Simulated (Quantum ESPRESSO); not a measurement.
# PbF2 (fluorite type): gap and tunnelling decay against the lattice constant, part 2 of 4

Wanted: energy, gap and decay constants of PbF2 (fluorite type) over a range of lattice constants.

Quantum ESPRESSO 7.5; plane-wave DFT, PBE, GBRV ultrasoft pseudopotentials.

So far: The starting structure; Self-consistent run, a = 5.569 Å.

## 3. Complex band structure, a = 5.569 Å

Level of this step: complex band structure by pwcond; plane-wave DFT, PBE, GBRV ultrasoft pseudopotentials (Quantum ESPRESSO).

ikind = 0 solves one period of the crystal for all kz, real and complex, at each energy and k across. ewind and epsproj trim the two-dimensional plane-wave basis; nz1 sets the subslabs.

Contents of a0.cbs.in:

```
&inputcond
  outdir = './out'
  prefixl = 'a0.scf'
  band_file = 'a0.cbs'
  ikind = 0
  ewind = 4.0
  epsproj = 1e-05
  nz1 = 7
  energy0 = 9.99
  denergy = -0.37
/
3
  0.00000000 0.00000000 1.00000000
  0.50000000 0.00000000 1.00000000
  0.50000000 0.50000000 1.00000000
31
```

Started as:

```bash
$ OMP_NUM_THREADS=1 mpirun -n 4 pwcond.x -in a0.cbs.in > a0.cbs.out
```

The log of the run:

```text
[banner, memory and clock lines left out]
Program PWCOND v.7.5 starts

          URL

     ./out/a0.scf.save/

     IMPORTANT: XC functional enforced from input :
     Exchange-correlation= PBE
                           (   1   4   3   4   0   0   0)
     Any further DFT definition will be discarded
     Please, verify this is what you really want

     Check: negative core charge=   -0.000009

     negative rho (up, down):  2.630E-02 0.000E+00
     Reading collected, re-writing distributed wavefunctions

===== INPUT FILE containing the left lead =====

     GEOMETRY:

     lattice parameter (alat)  =       7.4415  a.u.
     the volume                =     582.7714 (a.u.)^3
     the cross section         =      55.3761 (a.u.)^2
     l of the unit cell        =       1.4142 (alat)
     number of atoms/cell      =            6
     number of atomic types    =            2

     crystal axes: (cart. coord. in units of alat)
               a(1) = (  1.0000  0.0000  0.0000 )
               a(2) = (  0.0000  1.0000  0.0000 )
               a(3) = (  0.0000  0.0000  1.4142 )

   Cartesian axes

     site n.     atom                  positions (alat units)
          1        Pb     tau(  1)=(  0.0000  0.0000  1.4142  )
          2        F      tau(  2)=(  0.5000  0.0000  0.3536  )
          3        F      tau(  3)=(  0.0000  0.5000  0.3536  )
          4        Pb     tau(  4)=(  0.5000  0.5000  0.7071  )
          5        F      tau(  5)=(  0.5000  0.0000  1.0607  )
          6        F      tau(  6)=(  0.0000  0.5000  1.0607  )

     nr1s                      =           30
     nr2s                      =           30
     nr3s                      =           45
     nr1sx                     =           30
     nr2sx                     =           30
     nr3sx                     =           45
     nr1                       =           36
     nr2                       =           36
     nr3                       =           48
     nr1x                      =           36
     nr2x                      =           36
     nr3x                      =           48

 _______________________________
  Radii of nonlocal spheres:

     type       ibeta     ang. mom.          radius (alat units)
       Pb         1         0                    0.3123
       Pb         2         0                    0.3123
       Pb         3         1                    0.3123
       Pb         4         1                    0.3123
       Pb         5         2                    0.3123
       Pb         6         2                    0.3123
       F          1         0                    0.1897
       F          2         0                    0.1897
       F          3         1                    0.1897
       F          4         1                    0.1897
----- General information -----

----- Complex band structure calculation -----

     nrx                       =           30
     nry                       =           30
     nz1                       =            7

     energy0               =         1.0E+01
     denergy               =        -3.7E-01
     nenergy               =         31
     ecut2d                =         4.0E+01
     ewind                 =         4.0E+00
     epsproj               =         1.0E-05

     number of k_|| points=    3
                       cryst. coord.
        k(    1) = (   0.0000000   0.0000000), wk =   0.3333333
        k(    2) = (   0.5000000   0.0000000), wk =   0.3333333
        k(    3) = (   0.5000000   0.5000000), wk =   0.3333333
----- Information about left lead -----

     nocros                   =           18
     noins                    =           50
     norb                     =           86
     norbf                    =           86
     nrz                      =           45

      iorb      type   ibeta   ang. mom.   m       position (alat)
        1        1       1        0        1   taunew(   1)=(  0.0000  0.0000  0.0000)
        2        1       2        0        1   taunew(   2)=(  0.0000  0.0000  0.0000)
        3        1       3        1        1   taunew(   3)=(  0.0000  0.0000  0.0000)
        4        1       3        1        2   taunew(   4)=(  0.0000  0.0000  0.0000)
        5        1       3        1        3   taunew(   5)=(  0.0000  0.0000  0.0000)
        6        1       4        1        1   taunew(   6)=(  0.0000  0.0000  0.0000)
        7        1       4        1        2   taunew(   7)=(  0.0000  0.0000  0.0000)
        8        1       4        1        3   taunew(   8)=(  0.0000  0.0000  0.0000)
        9        1       5        2        1   taunew(   9)=(  0.0000  0.0000  0.0000)
       10        1       5        2        2   taunew(  10)=(  0.0000  0.0000  0.0000)
       11        1       5        2        3   taunew(  11)=(  0.0000  0.0000  0.0000)
       12        1       5        2        4   taunew(  12)=(  0.0000  0.0000  0.0000)
       13        1       5        2        5   taunew(  13)=(  0.0000  0.0000  0.0000)
       14        1       6        2        1   taunew(  14)=(  0.0000  0.0000  0.0000)
       15        1       6        2        2   taunew(  15)=(  0.0000  0.0000  0.0000)
       16        1       6        2        3   taunew(  16)=(  0.0000  0.0000  0.0000)
       17        1       6        2        4   taunew(  17)=(  0.0000  0.0000  0.0000)
       18        1       6        2        5   taunew(  18)=(  0.0000  0.0000  0.0000)
       19        2       1        0        1   taunew(  19)=(  0.5000  0.0000  0.3536)
       20        2       2        0        1   taunew(  20)=(  0.5000  0.0000  0.3536)
       21        2       3        1        1   taunew(  21)=(  0.5000  0.0000  0.3536)
       22        2       3        1        2   taunew(  22)=(  0.5000  0.0000  0.3536)
       23        2       3        1        3   taunew(  23)=(  0.5000  0.0000  0.3536)
       24        2       4        1        1   taunew(  24)=(  0.5000  0.0000  0.3536)
       25        2       4        1        2   taunew(  25)=(  0.5000  0.0000  0.3536)
       26        2       4        1        3   taunew(  26)=(  0.5000  0.0000  0.3536)
       27        2       1        0        1   taunew(  27)=(  0.0000  0.5000  0.3536)
       28        2       2        0        1   taunew(  28)=(  0.0000  0.5000  0.3536)
       29        2       3        1        1   taunew(  29)=(  0.0000  0.5000  0.3536)
       30        2       3        1        2   taunew(  30)=(  0.0000  0.5000  0.3536)
       31        2       3        1        3   taunew(  31)=(  0.0000  0.5000  0.3536)
       32        2       4        1        1   taunew(  32)=(  0.0000  0.5000  0.3536)
       33        2       4        1        2   taunew(  33)=(  0.0000  0.5000  0.3536)
       34        2       4        1        3   taunew(  34)=(  0.0000  0.5000  0.3536)
       35        1       1        0        1   taunew(  35)=(  0.5000  0.5000  0.7071)
       36        1       2        0        1   taunew(  36)=(  0.5000  0.5000  0.7071)
       37        1       3        1        1   taunew(  37)=(  0.5000  0.5000  0.7071)
       38        1       3        1        2   taunew(  38)=(  0.5000  0.5000  0.7071)
       39        1       3        1        3   taunew(  39)=(  0.5000  0.5000  0.7071)
       40        1       4        1        1   taunew(  40)=(  0.5000  0.5000  0.7071)
       41        1       4        1        2   taunew(  41)=(  0.5000  0.5000  0.7071)
       42        1       4        1        3   taunew(  42)=(  0.5000  0.5000  0.7071)
       43        1       5        2        1   taunew(  43)=(  0.5000  0.5000  0.7071)
       44        1       5        2        2   taunew(  44)=(  0.5000  0.5000  0.7071)
       45        1       5        2        3   taunew(  45)=(  0.5000  0.5000  0.7071)
       46        1       5        2        4   taunew(  46)=(  0.5000  0.5000  0.7071)
       47        1       5        2        5   taunew(  47)=(  0.5000  0.5000  0.7071)
       48        1       6        2        1   taunew(  48)=(  0.5000  0.5000  0.7071)
       49        1       6        2        2   taunew(  49)=(  0.5000  0.5000  0.7071)
       50        1       6        2        3   taunew(  50)=(  0.5000  0.5000  0.7071)
       51        1       6        2        4   taunew(  51)=(  0.5000  0.5000  0.7071)
       52        1       6        2        5   taunew(  52)=(  0.5000  0.5000  0.7071)
       53        2       1        0        1   taunew(  53)=(  0.5000  0.0000  1.0607)
       54        2       2        0        1   taunew(  54)=(  0.5000  0.0000  1.0607)
       55        2       3        1        1   taunew(  55)=(  0.5000  0.0000  1.0607)
       56        2       3        1        2   taunew(  56)=(  0.5000  0.0000  1.0607)
       57        2       3        1        3   taunew(  57)=(  0.5000  0.0000  1.0607)
       58        2       4        1        1   taunew(  58)=(  0.5000  0.0000  1.0607)
       59        2       4        1        2   taunew(  59)=(  0.5000  0.0000  1.0607)
       60        2       4        1        3   taunew(  60)=(  0.5000  0.0000  1.0607)
       61        2       1        0        1   taunew(  61)=(  0.0000  0.5000  1.0607)
       62        2       2        0        1   taunew(  62)=(  0.0000  0.5000  1.0607)
       63        2       3        1        1   taunew(  63)=(  0.0000  0.5000  1.0607)
       64        2       3        1        2   taunew(  64)=(  0.0000  0.5000  1.0607)
       65        2       3        1        3   taunew(  65)=(  0.0000  0.5000  1.0607)
       66        2       4        1        1   taunew(  66)=(  0.0000  0.5000  1.0607)
       67        2       4        1        2   taunew(  67)=(  0.0000  0.5000  1.0607)
       68        2       4        1        3   taunew(  68)=(  0.0000  0.5000  1.0607)
       69        1       1        0        1   taunew(  69)=(  0.0000  0.0000  1.4142)
       70        1       2        0        1   taunew(  70)=(  0.0000  0.0000  1.4142)
       71        1       3        1        1   taunew(  71)=(  0.0000  0.0000  1.4142)
       72        1       3        1        2   taunew(  72)=(  0.0000  0.0000  1.4142)
       73        1       3        1        3   taunew(  73)=(  0.0000  0.0000  1.4142)
       74        1       4        1        1   taunew(  74)=(  0.0000  0.0000  1.4142)
       75        1       4        1        2   taunew(  75)=(  0.0000  0.0000  1.4142)
       76        1       4        1        3   taunew(  76)=(  0.0000  0.0000  1.4142)
       77        1       5        2        1   taunew(  77)=(  0.0000  0.0000  1.4142)
       78        1       5        2        2   taunew(  78)=(  0.0000  0.0000  1.4142)
       79        1       5        2        3   taunew(  79)=(  0.0000  0.0000  1.4142)
       80        1       5        2        4   taunew(  80)=(  0.0000  0.0000  1.4142)
       81        1       5        2        5   taunew(  81)=(  0.0000  0.0000  1.4142)
       82        1       6        2        1   taunew(  82)=(  0.0000  0.0000  1.4142)
       83        1       6        2        2   taunew(  83)=(  0.0000  0.0000  1.4142)
       84        1       6        2        3   taunew(  84)=(  0.0000  0.0000  1.4142)
       85        1       6        2        4   taunew(  85)=(  0.0000  0.0000  1.4142)
       86        1       6        2        5   taunew(  86)=(  0.0000  0.0000  1.4142)
 ngper, shell number =          177          27
 ngper, n2d =          177         142
---  E-Ef =    9.9900000  k =    0.0000000   0.0000000
---  ie =          1  ik =          1
 Nchannels of the left tip =            1
 Right moving states:
   k1(2pi/a)   k2(2pi/a)   E-Ef (eV)
   0.3474999   0.0000000   9.9900000
 Left moving states:
   k1(2pi/a)   k2(2pi/a)   E-Ef (eV)
  -0.3474999   0.0000000   9.9900000

---  E-Ef =    9.6200000  k =    0.0000000   0.0000000
---  ie =          2  ik =          1
 Nchannels of the left tip =            1
 Right moving states:
   k1(2pi/a)   k2(2pi/a)   E-Ef (eV)
   0.2991257   0.0000000   9.6200000
 Left moving states:
   k1(2pi/a)   k2(2pi/a)   E-Ef (eV)
  -0.2991257   0.0000000   9.6200000
[... further energies and points left out ...]
---  E-Ef =   -0.7400000  k =    0.5000000   0.5000000
---  ie =         30  ik =          3
 Nchannels of the left tip =            0
 Right moving states:
   k1(2pi/a)   k2(2pi/a)   E-Ef (eV)
 Left moving states:
   k1(2pi/a)   k2(2pi/a)   E-Ef (eV)

---  E-Ef =   -1.1100000  k =    0.5000000   0.5000000
---  ie =         31  ik =          3
 Nchannels of the left tip =            0
 Right moving states:
   k1(2pi/a)   k2(2pi/a)   E-Ef (eV)
 Left moving states:
   k1(2pi/a)   k2(2pi/a)   E-Ef (eV)

Note: The following floating-point exceptions are signalling: IEEE_UNDERFLOW_FLAG IEEE_DENORMAL
Note: The following floating-point exceptions are signalling: IEEE_UNDERFLOW_FLAG IEEE_DENORMAL
Note: The following floating-point exceptions are signalling: IEEE_UNDERFLOW_FLAG IEEE_DENORMAL
Note: The following floating-point exceptions are signalling: IEEE_UNDERFLOW_FLAG IEEE_DENORMAL
```

It took 61 s on 4 MPI ranks of AMD EPYC 9R45, shared host; peak memory 0.32 GiB; 4 min of CPU time.

This step gave:

```
peak of the smallest κ at the zone centre : 0.619 Å⁻¹
energy of the peak at the zone centre     : 1.11 eV
peak of the smallest κ at (1/2, 0)        : 0.726 Å⁻¹
```

K across = (0, 0) in the cell's reciprocal vectors; values within 0.0025 1/Å of each other count once, columns are sorted by size at each energy, a dash where no further value was kept. The Im kz of the slowest decaying states by energy, zero at the highest filled level of the SCF mesh:

```tsv
energy (eV)	decay 1 (Å⁻¹)	decay 2 (Å⁻¹)	decay 3 (Å⁻¹)
-1.11	0.682	0.721	0.981
-0.74	0.723	0.735	1.03
-0.37	0.746	0.755	1.06
0.00	0.2	0.754	0.782
0.37	0.352	0.758	0.804
0.74	0.469	0.76	0.782
1.11	0.619	0.759	0.837
1.48	0.605	0.756	0.85
1.85	0.585	0.75	0.86
2.22	0.558	0.741	0.868
2.59	0.525	0.73	0.874
2.96	0.484	0.716	0.879
3.33	0.433	0.698	0.882
3.70	0.366	0.678	0.884
4.07	0.26	0.653	0.884
4.81	0.329	0.589	0.881
5.18	0.353	0.547	0.878
5.55	0.359	0.495	0.874
5.92	0.354	0.429	0.869
6.29	0.336	0.342	0.862
6.66	0.175	0.322	0.855
7.03	0.12	0.295	0.846
7.40	0.175	0.259	0.837
7.77	0.205	0.209	0.826
8.14	0.133	0.221	0.814
8.51	0.006	0.228	0.801
8.88	0.227	0.358	0.787
9.25	0.22	0.503	0.771
9.62	0.205	0.617	0.755
9.99	0.181	0.721	0.736
```

K across = (1/2, 0) in the cell's reciprocal vectors; values within 0.0025 1/Å of each other count once, columns are sorted by size at each energy, a dash where no further value was kept. Table of Im kz of the slowest decaying states by energy, zero at the highest filled level of the SCF mesh:

```tsv
energy (eV)	decay 1 (Å⁻¹)	decay 2 (Å⁻¹)	decay 3 (Å⁻¹)
-1.11	0.37	0.815	0.913
-0.74	0.303	0.827	0.94
-0.37	0.836	0.963	1.35
0.00	0.275	0.844	-
0.37	0.461	0.851	0.994
0.74	0.564	0.857	1.00
1.11	0.635	0.861	1.01
1.48	0.685	0.866	1.02
1.85	0.715	0.869	1.02
2.22	0.726	0.872	1.02
2.59	0.714	0.875	1.02
2.96	0.682	0.876	1.01
3.33	0.63	0.875	1.01
3.70	0.56	0.873	1.00
4.07	0.47	0.868	-
4.81	0.086	0.854	0.968
5.18	0.843	0.951	1.27
5.55	0.144	0.831	0.932
5.92	0.206	0.816	0.908
6.29	0.207	0.8	0.88
6.66	0.17	0.781	0.844
7.03	0.039	0.761	0.798
7.40	0.731	0.738	1.32
7.77	0.614	0.712	1.30
8.14	0.684	1.28	1.42
8.51	0.197	0.624	0.652
8.88	0.271	0.617	0.763
9.25	0.319	0.577	0.854
9.62	0.354	0.533	0.93
9.99	0.381	0.483	1.00
```

K across = (1/2, 1/2) in the cell's reciprocal vectors; values within 0.0025 1/Å of each other count once, columns are sorted by size at each energy, a dash where no further value was kept. The Im kz of the slowest decaying states by energy, zero at the highest filled level of the SCF mesh:

```tsv
energy (eV)	decay 1 (Å⁻¹)	decay 2 (Å⁻¹)	decay 3 (Å⁻¹)
-1.11	0.406	0.535	1.18
-0.74	0.43	0.466	1.25
0.00	0.459	1.34	1.49
0.37	0.43	0.465	1.38
1.11	0.462	0.621	1.43
1.48	0.453	0.677	1.41
2.22	0.421	0.762	1.37
2.59	0.395	0.796	1.35
2.96	0.361	0.828	1.30
3.70	0.257	0.884	1.20
4.07	0.164	0.91	1.15
4.81	0.945	1.04	1.23
5.18	0.92	1.02	1.21
5.92	0.774	1.06	1.17
6.29	0.68	1.09	1.15
6.66	0.571	1.12	1.13
7.40	0.234	1.10	1.17
7.77	1.08	1.19	1.38
8.51	0.008	1.04	1.24
8.88	0.178	1.02	1.26
9.62	0.285	0.984	1.26
9.99	0.315	0.965	1.23
```

## 4. Self-consistent run, a = 5.747 Å

Contents of a1.scf.in:

```
&control
  prefix = 'a1.scf'
  outdir = './out'
  pseudo_dir = './pseudo'
  calculation = 'scf'
  tprnfor = .true.
/
&system
  ibrav = 0
  nat = 6
  ntyp = 2
  ecutwfc = 40
  ecutrho = 200
  occupations = 'fixed'
  nbnd = 32
/
&electrons
  conv_thr = 1e-09
  mixing_beta = 0.6
  electron_maxstep = 120
/
ATOMIC_SPECIES
  Pb  207.2000  pb_pbe_v1.uspp.F.UPF
  F   18.9984  f_pbe_v1.4.uspp.F.UPF
CELL_PARAMETERS angstrom
  4.06374267147909 0.00000000000000 0.00000000000000
  0.00000000000000 4.06374267147909 0.00000000000000
  0.00000000000000 0.00000000000000 5.74700000000000
ATOMIC_POSITIONS crystal
  Pb  0.000000000000 0.000000000000 0.000000000000
  F   0.500000000000 0.000000000000 0.250000000000
  F   0.000000000000 0.500000000000 0.250000000000
  Pb  0.500000000000 0.500000000000 0.500000000000
  F   0.500000000000 0.000000000000 0.750000000000
  F   0.000000000000 0.500000000000 0.750000000000
K_POINTS automatic
  6 6 6 0 0 0
```

Started as:

```bash
$ OMP_NUM_THREADS=1 mpirun -n 4 pw.x -nk 4 -in a1.scf.in > a1.scf.out
```

The log of the run:

```text
[banner, memory and clock lines left out]
Program PWSCF v.7.5 starts
[...]
Message from routine setup:
[...]
number of electrons       =        56.00
     number of Kohn-Sham states=           32
     kinetic-energy cutoff     =      40.0000  Ry
     charge density cutoff     =     200.0000  Ry
[...]
number of k points=    40
[...]
Dense  grid:    30685 G-vectors     FFT dimensions: (  36,  36,  50)
[...]
negative rho (up, down):  2.800E-02 0.000E+00
     Starting wfcs are   34 randomized atomic wfcs
[...]
negative rho (up, down):  2.585E-02 0.000E+00
[...]
estimated scf accuracy    <       0.91555154 Ry
[...]
negative rho (up, down):  2.640E-02 0.000E+00
[...]
estimated scf accuracy    <       0.68350694 Ry
[...]
negative rho (up, down):  2.592E-02 0.000E+00
[...]
estimated scf accuracy    <       0.00605510 Ry
[...]
negative rho (up, down):  2.597E-02 0.000E+00
[...]
estimated scf accuracy    <       0.00092604 Ry
[...]
negative rho (up, down):  2.607E-02 0.000E+00
[...]
estimated scf accuracy    <       0.00007863 Ry
[...]
negative rho (up, down):  2.617E-02 0.000E+00
[...]
estimated scf accuracy    <       0.00002819 Ry
[...]
negative rho (up, down):  2.628E-02 0.000E+00
[...]
estimated scf accuracy    <       0.00000236 Ry
[...]
negative rho (up, down):  2.627E-02 0.000E+00
[...]
estimated scf accuracy    <       0.00000010 Ry
[...]
negative rho (up, down):  2.626E-02 0.000E+00
[...]
estimated scf accuracy    <       0.00000003 Ry
[...]
negative rho (up, down):  2.627E-02 0.000E+00
[...]
estimated scf accuracy    <          1.7E-09 Ry
[...]
negative rho (up, down):  2.627E-02 0.000E+00
[...]
highest occupied, lowest unoccupied level (ev):     6.7251   11.1067
!    total energy              =    -523.17010115 Ry
     estimated scf accuracy    <          2.4E-10 Ry
[...]
one-electron contribution =    -149.61078137 Ry
     hartree contribution      =     116.76462921 Ry
     xc contribution           =    -164.53012486 Ry
     ewald contribution        =    -325.79382413 Ry
     convergence has been achieved in  11 iterations
     negative rho (up, down):  2.627E-02 0.000E+00
[...]
Total force =     0.000000     Total SCF correction =     0.000000
[...]
```

Run time: 10 s. Hardware: 4 MPI ranks; peak memory 0.41 GiB.

Numbers from this step:

```
free energy                          : -7118.0918 eV
valence top, on the run's zero       : 6.725 eV
conduction bottom, on the run's zero : 11.11 eV
gap by band count                    : 4.382 eV
```

[end of part 2 of 4]

[Logs are printed without paths, hosts, clocks, repeated set-up lines and the standing remarks that a program may print on its own settings, such as how far it seeks lower states.]

[Hosts, paths, dates, database ids (printed as entryN), source tags and the programs' standing remarks are cut or masked in the printed files.]

[Maps of the electrostatic potential energy from the unnamed code leave out the sawtooth potential of an applied field or a dipole correction, so their vacuum need not be flat; planar profiles and work functions include it.]
